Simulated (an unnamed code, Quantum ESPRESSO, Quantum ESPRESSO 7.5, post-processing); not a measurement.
**Charging Ca(111), 4 layers, one monolayer of Cl on fcc sites**

Aim: potential against charge for Ca(111), 4 layers, one monolayer of Cl on fcc sites facing a metal electrode, and the capacitance that follows.

Program: Quantum ESPRESSO 7.5. Level of theory: plane-wave DFT, PBE, GBRV ultrasoft pseudopotentials (geometry by the unnamed code with PAW datasets; geometry under PBE). Results are calculated unless marked as measured.

Report form: the programs' logs are mostly left out.

## 1. The starting structure

The cell holds 5 atoms: 4 Ca and 1 Cl. Cell: a = 3.946 Å, b = 3.946 Å, c = 27.665 Å, α = 90.0°, β = 90.0°, γ = 60.0°. It derives from Ca. Vacuum lies along c.

This run has no spin polarisation although its electron count is odd. A spin-polarised state was not tried and may lie lower.

## 2. Relaxation with the unnamed code

A relaxation in the unnamed code fixes the structure of this slab for the runs on it.

File input.yaml:

```yaml
crystal:
  lattice:
    - [3.945655839, 0.0, 0.0]
    - [1.9728279195, 3.4170381912, 0.0]
    - [0.0, 0.0, 27.6648435062]
  atoms:
    - { symbol: Ca, position: [0.0, 0.0, 0.2819462904] }
    - { symbol: Ca, position: [0.3333333333, 0.3333333333, 0.3983978619] }
    - { symbol: Ca, position: [0.6666666667, 0.6666666667, 0.5148494334] }
    - { symbol: Ca, position: [0.0, 0.0, 0.6313010049] }
    - { symbol: Cl, position: [0.3333333333, 0.3333333333, 0.6888984385] }
kpoints:
  mp_grid: { grid: [6, 6, 1] }
hamiltonian:
  xc: pbe
scf:
  occupations: { method: fermi_dirac, width: 0.1 }
  convergence: { dr2_threshold: 1.0e-08 }
efield:
  axis: 3
  dipole_correction: true
  ramp_position: 0.97
  ramp_width: 0.04
relax:
  f_tol: 0.01
  constraints: [{ sites: [0, 1] }]
output:
  write_potential: true
  write_density: true
  volumetric_format: npy
```

Launch:

```sh
> dft run input.yaml --threads 2 --pin off --max-ram 4096MiB --backend cpu --events-out ev --progress --plain --runs-dir out
```

Elapsed: 8.3 s, on 2 threads of Arm Neoverse V2, shared host; peak memory 0.51 GiB.

Step by step:

```
step  energy less that of the first step (eV)  largest force component (eV/Å)
   1                                   0.0000                          0.4105
   2                                  -0.0121                          0.1617
   3                                  -0.0151                          0.0083
```

The atoms that moved most (Å):

```
atom     dx     dy      dz  length
 Ca4  0.000  0.000   0.060   0.060
 Ca3  0.000  0.000  -0.013   0.013
 Cl5  0.000  0.000  -0.012   0.012
```

The relaxation lowers the energy by 3 meV an atom. Held were the atoms numbered 1 and 2; the forces quoted are those on the free ones.

Read from the output:

- free energy: -8349.9218 eV
- energy at zero smearing: -8349.8349 eV
- smearing term TS: 0.1738 eV
- Fermi energy: 0.9283 eV
- symmetry operations: 6
- work function of the upper face: 4.073 eV
- work function of the lower face: 3.001 eV
- dipole along the normal: -0.07985 e·Å

## 3. SCF with pw.x: charge -0.0404 e

ESM with bc3 puts vacuum below and a metal electrode at the cell's upper end, z = c/2, which holds the counter charge and sets the zero of potential. tot_charge counts missing electrons, so a negative value adds electrons. The energies and forces that the log prints for charged cells are not used here.

Level of this step: plane-wave DFT, PBE, GBRV ultrasoft pseudopotentials (Quantum ESPRESSO 7.5).

File q0.in:

```
&control
  prefix = 'q0'
  outdir = './out'
  pseudo_dir = './pseudo'
  calculation = 'scf'
  tprnfor = .true.
/
&system
  ibrav = 0
  nat = 5
  ntyp = 2
  ecutwfc = 40
  ecutrho = 200
  occupations = 'smearing'
  smearing = 'mv'
  degauss = 0.02
  assume_isolated = 'esm'
  esm_bc = 'bc3'
  tot_charge = -0.0404
/
&electrons
  conv_thr = 1e-08
  mixing_beta = 0.4
  electron_maxstep = 120
  mixing_mode = 'local-TF'
/
ATOMIC_SPECIES
  Ca  40.0780  ca_pbe_v1.uspp.F.UPF
  Cl  35.4500  cl_pbe_v1.4.uspp.F.UPF
CELL_PARAMETERS angstrom
  3.94565583902055 0.00000000000000 0.00000000000000
  1.97282791951028 3.41703819118220 0.00000000000000
  0.00000000000000 0.00000000000000 27.66484350620000
ATOMIC_POSITIONS crystal
  Ca  -0.000000000000 -0.000000000000 -0.123620380539
  Ca  0.333333333333 0.333333333333 -0.007168809039
  Ca  0.666666666667 0.666666666667 0.108813171680
  Ca  -0.000000000000 -0.000000000000 0.227892579153
  Cl  0.333333333333 0.333333333333 0.282905575809
K_POINTS automatic
  6 6 1 0 0 0
```

Launch:

```sh
> OMP_NUM_THREADS=1 mpirun -n 2 pw.x -nk 2 -in q0.in > q0.out
```

Numbers from this step:

```
Fermi energy                                                   : -1.015 eV
vacuum line at the lower end of the cell, over the Fermi level : 2.968 eV
slope of the potential above                                   : -0.5407 eV/Å
vacuum line at the upper end of the cell, over the Fermi level : 1.017 eV
```

The potential energy, planar mean oscillates, so the rows of the table below give means over windows of 1 Å about each position, cut where the curve ends. Its maxima inside the range that stand out by 2 % of the span (Å: eV): -1.8: 1.65, 1.4: 1.73, 4.6: 2.03, 7.2: -4.37, 9.4: 3.20. Its minima: -3.5: -11.5, -0.2: -11.4, 3.0: -11.5, 6.3: -11.9, 7.8: -10.9.

Electrostatic potential energy of an electron; zero at the Fermi level. Potential energy, planar mean against z; means over each step:

```
z (Å)  potential energy, planar mean (eV)
  -13                                2.97
  -12                                2.97
  -11                                2.97
  -10                                2.97
   -9                                2.97
   -8                                2.96
   -7                                2.93
   -6                                2.69
   -5                                1.36
   -4                               -5.41
   -3                               -6.83
   -2                                1.07
   -1                               -2.57
    0                               -8.67
    1                               0.415
    2                              -0.673
    3                               -9.34
    4                              -0.770
    5                                1.01
    6                               -8.26
    7                               -6.66
    8                               -7.15
    9                                2.46
   10                                3.04
   11                                2.55
   12                                2.01
   13                                1.47
```

Routines nest. By routine:

```
   routine  calls
     PWSCF      1
 electrons      1
   c_bands     39
   cegterg    156
     h_psi   1481
      fftw  31156
  vloc_psi   1481
  sum_band     39
   mix_rho     39
      newd     40
      ffts   4149
    calbec   1653
add_vuspsi   1481
     s_psi   1481
```

The run needed 39 iterations to bring the estimated error under 1e-08 Ry.

Inside the slab this potential holds the local part of the pseudopotentials, which can be repulsive at the nuclei; only its value in the vacuum has a meaning of its own.

Gauss's law asks for a slope of 180.95 q/A = -0.542 eV/Å in the gap; the run gives -0.541.

## 4. Self-consistent run: charge -0.0202 e

The charge is stepped; where the run before has converged, its density is the start.

q1.in, as its differences from the input of step 3:

```diff
@@ -1,3 +1,3 @@
 &control
-  prefix = 'q0'
+  prefix = 'q1'
   outdir = './out'
@@ -18,3 +18,3 @@
   esm_bc = 'bc3'
-  tot_charge = -0.0404
+  tot_charge = -0.0202
 /
@@ -25,2 +25,3 @@
   mixing_mode = 'local-TF'
+  startingpot = 'file'
 /
```

Launch:

```sh
> cp -r out/q0.save out/q1.save
> OMP_NUM_THREADS=1 mpirun -n 2 pw.x -nk 2 -in q1.in > q1.out
```

Numbers from this step:

```
Fermi energy                                                   : -2.527 eV
vacuum line at the lower end of the cell, over the Fermi level : 2.970 eV
slope of the potential above                                   : -0.2704 eV/Å
vacuum line at the upper end of the cell, over the Fermi level : 2.528 eV
```

The electrode's potential over the Fermi level goes from 1.017 to 2.528 eV, the far face's from 2.968 to 2.970 eV.

## 5. Ground state

q2.in, as its differences from the input of step 4:

```diff
@@ -1,3 +1,3 @@
 &control
-  prefix = 'q1'
+  prefix = 'q2'
   outdir = './out'
@@ -18,3 +18,3 @@
   esm_bc = 'bc3'
-  tot_charge = -0.0202
+  tot_charge = 0.0
 /
```

Launch:

```sh
> cp -r out/q1.save out/q2.save
> OMP_NUM_THREADS=1 mpirun -n 2 pw.x -nk 2 -in q2.in > q2.out
```

This step gave:

- Fermi energy: -4.056 eV
- vacuum line at the lower end of the cell, over the Fermi level: 2.971 eV
- slope of the potential above: 8.33e-6 eV/Å
- vacuum line at the upper end of the cell, over the Fermi level: 4.056 eV

The run needed 38 iterations to bring the estimated error under 1e-08 Ry.

The electrode's potential over the Fermi level goes from 2.528 to 4.056 eV, the far face's from 2.970 to 2.971 eV.

## 6. SCF with pw.x: charge 0.0202 e

q3.in, as its differences from the input of step 5:

```diff
@@ -1,3 +1,3 @@
 &control
-  prefix = 'q2'
+  prefix = 'q3'
   outdir = './out'
@@ -18,3 +18,3 @@
   esm_bc = 'bc3'
-  tot_charge = 0.0
+  tot_charge = 0.0202
 /
```

Launch:

```sh
> cp -r out/q2.save out/q3.save
> OMP_NUM_THREADS=1 mpirun -n 2 pw.x -nk 2 -in q3.in > q3.out
```

This step gave:

| Quantity | Value |
| --- | --- |
| Fermi energy | -5.598 eV |
| vacuum line at the lower end of the cell, over the Fermi level | 2.974 eV |
| slope of the potential above | 0.2704 eV/Å |
| vacuum line at the upper end of the cell, over the Fermi level | 5.597 eV |

The electrode's potential over the Fermi level goes from 4.056 to 5.597 eV, the far face's from 2.971 to 2.974 eV.

## 7. Ground state: charge 0.0404 e

q4.in, as its differences from the input of step 6:

```diff
@@ -1,3 +1,3 @@
 &control
-  prefix = 'q3'
+  prefix = 'q4'
   outdir = './out'
@@ -18,3 +18,3 @@
   esm_bc = 'bc3'
-  tot_charge = 0.0202
+  tot_charge = 0.0404
 /
```

Launch:

```sh
> cp -r out/q3.save out/q4.save
> OMP_NUM_THREADS=1 mpirun -n 2 pw.x -nk 2 -in q4.in > q4.out
```

This step gave:

```
Fermi energy                                                   : -7.147 eV
vacuum line at the lower end of the cell, over the Fermi level : 2.972 eV
slope of the potential above                                   : 0.5407 eV/Å
vacuum line at the upper end of the cell, over the Fermi level : 7.146 eV
```

The electrode's potential over the Fermi level goes from 5.597 to 7.146 eV, the far face's from 2.974 to 2.972 eV.

## 8. SCF with pw.x: charge 0.0809 e

q5.in, as its differences from the input of step 7:

```diff
@@ -1,3 +1,3 @@
 &control
-  prefix = 'q4'
+  prefix = 'q5'
   outdir = './out'
@@ -18,3 +18,3 @@
   esm_bc = 'bc3'
-  tot_charge = 0.0404
+  tot_charge = 0.0809
 /
```

Launch:

```sh
> cp -r out/q4.save out/q5.save
> OMP_NUM_THREADS=1 mpirun -n 2 pw.x -nk 2 -in q5.in > q5.out
```

This step gave:

* Fermi energy: -10.28 eV
* vacuum line at the lower end of the cell, over the Fermi level: 2.975 eV
* slope of the potential above: 1.083 eV/Å
* vacuum line at the upper end of the cell, over the Fermi level: 10.28 eV

The electrode's potential over the Fermi level goes from 7.146 to 10.278 eV, the far face's from 2.972 to 2.975 eV.

Gauss's law asks for a slope of 180.95 q/A = 1.086 eV/Å in the gap; the run gives 1.083.

Each curve counts from the Fermi level of its own run.

The potential energy (potential at -0.0404 e) oscillates, so the rows of the table below give means over windows of 1 Å about each position, cut where the curve ends. Its maxima inside the range that stand out by 2 % of the span (Å: eV): -1.8: 1.65, 1.4: 1.73, 4.6: 2.03, 7.2: -4.37, 9.4: 3.20. Its minima: -3.5: -11.5, -0.2: -11.4, 3.0: -11.5, 6.3: -11.9, 7.8: -10.9.

The runs together. Potential energy against z; means over each step:

```
z (Å)  potential at -0.0404 e (eV)  potential at -0.0202 e (eV)  potential at 0 e (eV)  potential at 0.0202 e (eV)  potential at 0.0404 e (eV)  potential at 0.0809 e (eV)
  -13                         2.97                         2.97                   2.97                        2.97                        2.97                        2.98
  -12                         2.97                         2.97                   2.97                        2.97                        2.97                        2.98
  -11                         2.97                         2.97                   2.97                        2.97                        2.97                        2.98
  -10                         2.97                         2.97                   2.97                        2.97                        2.97                        2.98
   -9                         2.97                         2.97                   2.97                        2.97                        2.97                        2.97
   -8                         2.96                         2.97                   2.97                        2.97                        2.97                        2.97
   -7                         2.93                         2.93                   2.93                        2.93                        2.93                        2.93
   -6                         2.69                         2.70                   2.70                        2.70                        2.70                        2.70
   -5                         1.36                         1.36                   1.36                        1.36                        1.36                        1.36
   -4                        -5.41                        -5.41                  -5.41                       -5.41                       -5.42                       -5.42
   -3                        -6.83                        -6.83                  -6.83                       -6.83                       -6.83                       -6.83
   -2                         1.07                         1.07                   1.07                        1.07                        1.07                        1.07
   -1                        -2.57                        -2.57                  -2.57                       -2.57                       -2.57                       -2.57
    0                        -8.67                        -8.68                  -8.68                       -8.67                       -8.68                       -8.68
    1                        0.415                        0.414                  0.415                       0.417                       0.413                       0.410
    2                       -0.673                       -0.677                 -0.678                      -0.679                      -0.684                      -0.691
    3                        -9.34                        -9.34                  -9.34                       -9.34                       -9.35                       -9.35
    4                       -0.770                       -0.773                 -0.774                      -0.774                      -0.777                      -0.784
    5                         1.01                        0.992                  0.980                       0.968                       0.954                       0.925
    6                        -8.26                        -8.25                  -8.24                       -8.22                       -8.20                       -8.15
    7                        -6.66                        -6.58                  -6.49                       -6.40                       -6.31                       -6.12
    8                        -7.15                        -7.02                  -6.87                       -6.72                       -6.57                       -6.26
    9                         2.46                         2.71                   2.98                        3.25                        3.53                        4.10
   10                         3.04                         3.52                   4.02                        4.52                        5.04                        6.09
   11                         2.55                         3.29                   4.05                        4.83                        5.61                        7.20
   12                         2.01                         3.02                   4.06                        5.10                        6.15                        8.29
   13                         1.47                         2.75                   4.06                        5.37                        6.70                        9.38
```

## 9. Potential against charge, and the capacitance

Numbers from this step:

| Quantity | Value |
| --- | --- |
| mean capacitance (straight-line fit) | 1.556 μF/cm² |
| effective gap ε₀/C | 5.691 Å |

Table of electrode's potential less the Fermi level by charge of the slab:

```
charge of the slab (1e13 e/cm²)  electrode's potential less the Fermi level (eV)
                          -3.00                                             1.02
                          -1.50                                             2.53
                           0.00                                             4.06
                           1.50                                             5.60
                           3.00                                             7.15
                           6.00                                             10.3
```

Table of differential capacitance by charge of the slab:

```
charge of the slab (1e13 e/cm²)  differential capacitance (μF/cm²)
                          -2.25                               1.59
                          -0.75                               1.57
                           0.75                               1.56
                           2.25                               1.55
                           4.50                               1.54
```

## 10. SCF with pw.x: constant Fermi level -4.5 eV

GC-SCF turns the question round: the Fermi level is set (gcscf_mu, against the electrode) and the charge is found.

mu0.in, as its differences from the input of step 8:

```diff
@@ -1,3 +1,3 @@
 &control
-  prefix = 'q5'
+  prefix = 'mu0'
   outdir = './out'
@@ -18,10 +18,14 @@
   esm_bc = 'bc3'
-  tot_charge = 0.0809
+  lgcscf = .true.
+  gcscf_mu = -4.5
+  gcscf_conv_thr = 0.001
 /
 &electrons
-  conv_thr = 1e-08
-  mixing_beta = 0.4
-  electron_maxstep = 120
-  mixing_mode = 'local-TF'
-  startingpot = 'file'
+  conv_thr = 1e-09
+  mixing_beta = 0.2
+  electron_maxstep = 160
+  mixing_mode = 'TF'
+  diagonalization = 'rmm-davidson'
+  diago_rmm_conv = .false.
+  diago_full_acc = .true.
 /
```

Launch:

```sh
> OMP_NUM_THREADS=1 mpirun -n 2 pw.x -nk 2 -in mu0.in > mu0.out
```

Read from the output:

```
Fermi energy                                                   : -4.500 eV
charge found by GC-SCF                                         : 0.005804 e
vacuum line at the lower end of the cell, over the Fermi level : 2.986 eV
slope of the potential above                                   : 0.07769 eV/Å
vacuum line at the upper end of the cell, over the Fermi level : 4.500 eV
```

Electrostatic potential energy of an electron; zero at the Fermi level. Potential energy, planar mean against z:

```
z (Å)  potential energy, planar mean (eV)
  -13                                2.99
  -12                                2.99
  -11                                2.99
  -10                                2.99
   -9                                2.99
   -8                                2.98
   -7                                2.95
   -6                                2.75
   -5                                1.53
   -4                               -4.95
   -3                               -7.15
   -2                                1.48
   -1                               -1.71
    0                               -10.3
    1                               0.914
    2                             -7.4e-5
    3                               -11.5
    4                             -0.0713
    5                                1.43
    6                               -9.36
    7                               -4.70
    8                               -8.82
    9                                3.45
   10                                4.18
   11                                4.28
   12                                4.36
   13                                4.43
```

Gauss's law asks for a slope of 180.95 q/A = 0.078 eV/Å in the gap; the run gives 0.078.

[end of part 1 of 2]

[Logs are printed without paths, hosts, clocks, repeated set-up lines and the standing remarks that a program may print on its own settings, such as how far it seeks lower states.]

[Hosts, paths, dates, database ids (printed as entryN), source tags and the programs' standing remarks are cut or masked in the printed files.]

[Maps of the electrostatic potential energy from the unnamed code leave out the sawtooth potential of an applied field or a dipole correction, so their vacuum need not be flat; planar profiles and work functions include it.]
